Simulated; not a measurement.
# Te2W monolayer (2H): modes against uniaxial strain along the armchair direction, normal to a, with the width clamped, part 3 of 3

Wanted: the shifts of the zone-centre modes of Te2W monolayer (2H) with strain.

DFT PBEsol, scalar-relativistic, plane waves, PAW; PAW set soft_1.

So far, highest optical mode at the zone centre (no LO-TO term) (cm⁻¹): step 4 (zone-centre response at rest) 247; step 6 (strain 5 %) 242.

**7. A member of the series: uniaxial strain of -3 % along the armchair direction, normal to a, with the width clamped (continued)**

Step by step:

```csv
step,energy less that of the first step (eV),largest force component (eV/Å)
1,0.0000,0.1113
2,0.0069,0.3179
3,-0.0011,0.0028
4,-0.0011,0.0002
```

Relaxation step 2 was tried and not accepted.

The run keeps the 4 symmetry operations that it works with, so distortions that break them were not tested.

Final coordinates:

```cif
data_structure
_symmetry_space_group_name_H-M 'P 1'
_symmetry_Int_Tables_number 1
_cell_length_a 3.4953
_cell_length_b 3.4169
_cell_length_c 31.0000
_cell_angle_alpha 90.000
_cell_angle_beta 90.000
_cell_angle_gamma 120.761
_cell_volume 318.14
loop_
_atom_site_label
_atom_site_type_symbol
_atom_site_fract_x
_atom_site_fract_y
_atom_site_fract_z
_atom_site_occupancy
W1 W 0.33155 0.66310 0.32258 1
Te2 Te 0.66756 0.33512 0.38169 1
Te3 Te 0.66756 0.33512 0.26347 1
```

Numbers from this step:

```
gap on the k-mesh : 1.327 eV
area per atom     : 3.421 Å²
```

The largest force component left is 0.17 meV/Å.

**8. Zone-centre modes of the member: uniaxial strain of -3 % along the armchair direction, normal to a, with the width clamped**

The zone-centre modes follow for uniaxial strain of -3 % along the armchair direction, normal to a, with the width clamped.

The input, input.yaml:

```yaml
crystal:
  lattice:
    - [3.4952615932, 0.0, 0.0]
    - [-1.7476307966, 2.9361757727, 0.0]
    - [0.0, 0.0, 31.0]
  atoms:
    - { symbol: W, position: [0.3315487471, 0.6630974941, 0.3225806452] }
    - { symbol: Te, position: [0.6675589598, 0.3351179196, 0.3816900704] }
    - { symbol: Te, position: [0.6675589598, 0.3351179196, 0.26347122] }
  periodic: [true, true, false]
kpoints:
  mp_grid: { grid: [9, 9, 1] }
hamiltonian:
  xc: pbesol
  pseudopotentials: { kind: paw, paw: { folder: soft_1 }, xc_functional: pbe }
scf:
  occupations: { method: fixed }
output:
  eigenvalues: true
phonons:
  method: dfpt
```

Started as:

```console
> dft run input.yaml --threads 4 --pin off --max-ram 16384MiB --backend cpu --events-out ev --progress --plain --runs-dir out
```

Numbers of over 12 decimals in the logs are rounded to 6 here.

What it wrote:

```text
[...]
Crystal: 3 atoms, lattice volume = 318.144 Å³
Basis set: ecut = 420 eV, 6203 PW (Γ), exchange–correlation on 48×48×432 points (8 copies of the dense FFT grid, shifted against one another)
Bands: 28, of which v1, the nominal top of the filled ones, is band 23 counted from 1 (22 counted from 0)
Symmetry: 4 space group operations
[...]
k-point 24: bands = [... 19 lower, -7.8593, -7.3753, -6.2419, -5.0349, -3.2704, -2.6026, -2.3273, -0.7211, ... 1 higher]
  ° read free of the cell's end (the report's vacuum.weakly_bound_levels)
[...]
ASR residual: 8.689e-5 → 0.000e0 eV/Å²; symmetrization residual: 1.280e-5 eV/Å²
[...]
ASR residual per site (eV/Å²): 8.69e-5 3.77e-5 4.06e-5
  Γ frequencies (cm⁻¹): 0.00 0.00 0.00 121.86 122.60 178.84 197.58 200.56 249.27
[...]
[key lines of the parts left out:]
SCF converged after 11 iterations
Free energy (F): -24060.939235 eV
Fermi energy:    -4.691492 eV
```

It took 57 s on 4 threads of Arm Neoverse V2, shared host; peak memory 1.2 GiB; 3.6 min of CPU time.

Numbers from this step:

```
sum-rule residual before enforcement                    : 8.69e-5 eV/Å²
highest optical mode at the zone centre (no LO-TO term) : 249.3 cm⁻¹
lowest optical zone-centre mode                         : 121.9 cm⁻¹
```

Without the LO-TO term. Patterns of degenerate modes are one choice out of their space. Modes at Γ, with each element's share of the kinetic energy:

```csv
mode,frequency (cm⁻¹),symmetry,W %,Te %
1,0.0,acoustic,42,58
2,0.0,acoustic,42,58
3,0.0,acoustic,42,58
4,121.9,A2,0,100
5,122.6,B1,0,100
6,178.8,A1,1,99
7,197.6,B2,58,42
8,200.6,A1,57,43
9,249.3,B1,58,42
```

The lowest optical mode is real, 122 cm⁻¹, and the highest lies at 249.3 cm⁻¹.

**9. The series together**

The members are set side by side, also those not shown above.

Energies are extrapolated to zero smearing, and E0 is that at rest; the cell is clamped and the atoms are relaxed. State of the crystal along the series:

```csv
strain (%),E - E0 (meV/atom),gap on mesh (eV)
-3,10.45,1.327
-2,4.527,1.329
-1,1.105,1.267
0,0,1.206
1,1.053,1.147
2,4.101,1.09
3,9.018,1.035
4,15.67,0.9829
5,23.93,0.934
```

Optical modes are counted from below at rest and tracked from member to member by their patterns, and modes that stay within 0.3 cm⁻¹ of each other stand once; labels, where given, are those at rest, then, where named, those of the strained cell; the cell is clamped and the atoms are relaxed. Optical modes along the series:

```csv
strain (%),optical mode 1 E'' single part (cm⁻¹),optical mode 2 E'' to A2 single part (cm⁻¹),optical mode 3 A1' to A1 (cm⁻¹),optical mode 4 E' to A1 single part (cm⁻¹),optical mode 5 E' single part (cm⁻¹),optical mode 6 A2'' (cm⁻¹)
-3,122.6,121.9,178.8,200.6,197.6,249.3
-2,122.5,122,178.9,199.9,197.9,248.7
-1,122.3,122,178.9,199.1,198.1,248.1
0,122,122,178.9,198.3,198.3,247.3
1,121.7,122,178.7,197.4,198.3,246.5
2,121.3,122,178.5,196.5,198.2,245.7
3,120.8,121.9,178.1,195.5,198.1,244.7
4,120.2,121.8,177.7,194.6,197.9,243.6
5,119.5,121.6,177.1,193.7,197.5,242.5
```

Value and slope at zero strain of a cubic (a lower polynomial where under five rows exist) through the rows within 2 % of rest. Slopes at rest:

```csv
mode,frequency (cm⁻¹),shift per percent of strain (cm⁻¹)
optical mode 1 E'' single part,122,-0.3
optical mode 2 E'' to A2 single part,122,0.01
optical mode 3 A1' to A1,178.9,-0.1
optical mode 4 E' to A1 single part,198.3,-0.86
optical mode 5 E' single part,198.3,0.09
optical mode 6 A2'',247.3,-0.76
```

**10. What came out**

| Property | Result |
| --- | --- |
| members | 9 |
| highest optical mode at the zone centre (no LO-TO term), at rest | 247.3 cm⁻¹ |
| optical mode 3 A1' to A1, shift per percent | -0.10 cm⁻¹ |
| optical mode 4 E' to A1 single part, shift per percent | -0.86 cm⁻¹ |
| optical mode 5 E' single part, shift per percent | 0.09 cm⁻¹ |
| optical mode 6 A2'', shift per percent | -0.76 cm⁻¹ |

What this shows: The strain lowers the symmetry: the level at 198.3 cm⁻¹ splits, into 193.7 and 197.5 cm⁻¹ at +5 %. Within 2 % of rest optical mode 3 A1' to A1 and optical mode 5 E' single part bend away from a straight line, so a single slope holds only near rest. The fastest shift in the table of slopes is -0.9 cm⁻¹ for each percent (optical mode 4 E' to A1 single part). The width is clamped, so the contraction across the strain that a free sheet shows is left out. These are harmonic frequencies at zero temperature: anharmonic shifts, linewidths and thermal expansion are left out. Spin-orbit coupling is left out, which can matter for the heavy elements here. The starting cell was built on a prototype and not taken from a measurement. The PAW files were made for PBE; the program adapts parts of them to the functional of the run, but their partial waves stay those of PBE, an approximation that was not tested in this session. Only the zone centre was solved, so an instability at another wavevector cannot show here. In a sheet the LO-TO splitting vanishes at the zone centre, so no such term is missing here.

[Logs are printed without paths, hosts, clocks, repeated set-up lines and the standing remarks that a program may print on its own settings, such as how far it seeks lower states.]

[Hosts, paths, dates, database ids (printed as entryN), source tags and the programs' standing remarks are cut or masked in the printed files.]
